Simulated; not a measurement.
# Calculated records

```
Simulated STM of Rh(100)-p(2x2)-Na surface alloy
1.0
     5.37401    0.00000    0.00000
     0.00000    5.37401    0.00000
     0.00000    0.00000   23.38400
Rh Na
15 1
Direct
  0.25000 0.25000 0.36350
  0.25000 0.75000 0.36350
  0.75000 0.25000 0.36350
  0.75000 0.75000 0.36350
  0.00000 0.00000 0.44475
  0.00000 0.50000 0.44475
  0.50000 0.00000 0.44475
  0.50000 0.50000 0.44475
  0.25261 0.25261 0.52622
  0.25261 0.74739 0.52622
  0.74739 0.25261 0.52622
  0.74739 0.74739 0.52622
  0.00000 0.00000 0.60347
  0.00000 0.50000 0.60225
  0.50000 0.00000 0.60225
  0.50000 0.50000 0.65000
# method: plane-wave DFT, PBE-D3(BJ), built-in PAW; Tersoff-Hamann images (and 1 further level or step)
# program: unnamed code
# settings of one run: cutoff 420 eV, 12×12×1 k-mesh, Fermi-Dirac occupations, smearing width 0.05 eV, surface Rh(100)-p(2x2)-Na surface alloy, biases (-0.3, -1, -2, 0.3, 1, 2) V, heights (2.5, 4) Å, PAW set soft 2
# cost: 4 runs, 5.6 min in all on 4 threads of AMD EPYC 7B13 (Zen 3), shared host (the runs of this entry)
# notes: The program’s warnings: published levels not confirmed and xc potential rough in thin density. The in-plane cell was held at the value typed in, not relaxed. Spin-orbit coupling is left out, which matters for the bands of elements this heavy.
# work function: 3.68 eV
# filled states, sample bias -0.3 V, setpoint the mean density at 2.5 Å: corrugation 0.075 Å, highest over Rh
# filled states, sample bias -0.3 V, setpoint the mean density at 4 Å: corrugation 0.017 Å, highest over Rh
# filled states, sample bias -1 V, setpoint the mean density at 2.5 Å: corrugation 0.076 Å, highest over Rh
# filled states, sample bias -1 V, setpoint the mean density at 4 Å: corrugation 0.027 Å, highest over Rh
# filled states, sample bias -2 V, setpoint the mean density at 2.5 Å: corrugation 0.049 Å, highest over Rh
# filled states, sample bias -2 V, setpoint the mean density at 4 Å: corrugation 0.033 Å, highest over Na
# empty states, sample bias +0.3 V, setpoint the mean density at 2.5 Å: corrugation 0.28 Å, highest over Na
# empty states, sample bias +0.3 V, setpoint the mean density at 4 Å: corrugation 0.23 Å, highest over Na
# empty states, sample bias +1 V, setpoint the mean density at 2.5 Å: corrugation 0.19 Å, highest over Na
# empty states, sample bias +1 V, setpoint the mean density at 4 Å: corrugation 0.14 Å, highest over Na
# empty states, sample bias +2 V, setpoint the mean density at 2.5 Å: corrugation 0.38 Å, highest over Na
# empty states, sample bias +2 V, setpoint the mean density at 4 Å: corrugation 0.24 Å, highest over Na
```

[Logs are printed without paths, hosts, clocks, repeated set-up lines and the standing remarks that a program may print on its own settings, such as how far it seeks lower states.]

[Hosts, paths, dates, database ids (printed as entryN), source tags and the programs' standing remarks are cut or masked in the printed files.]
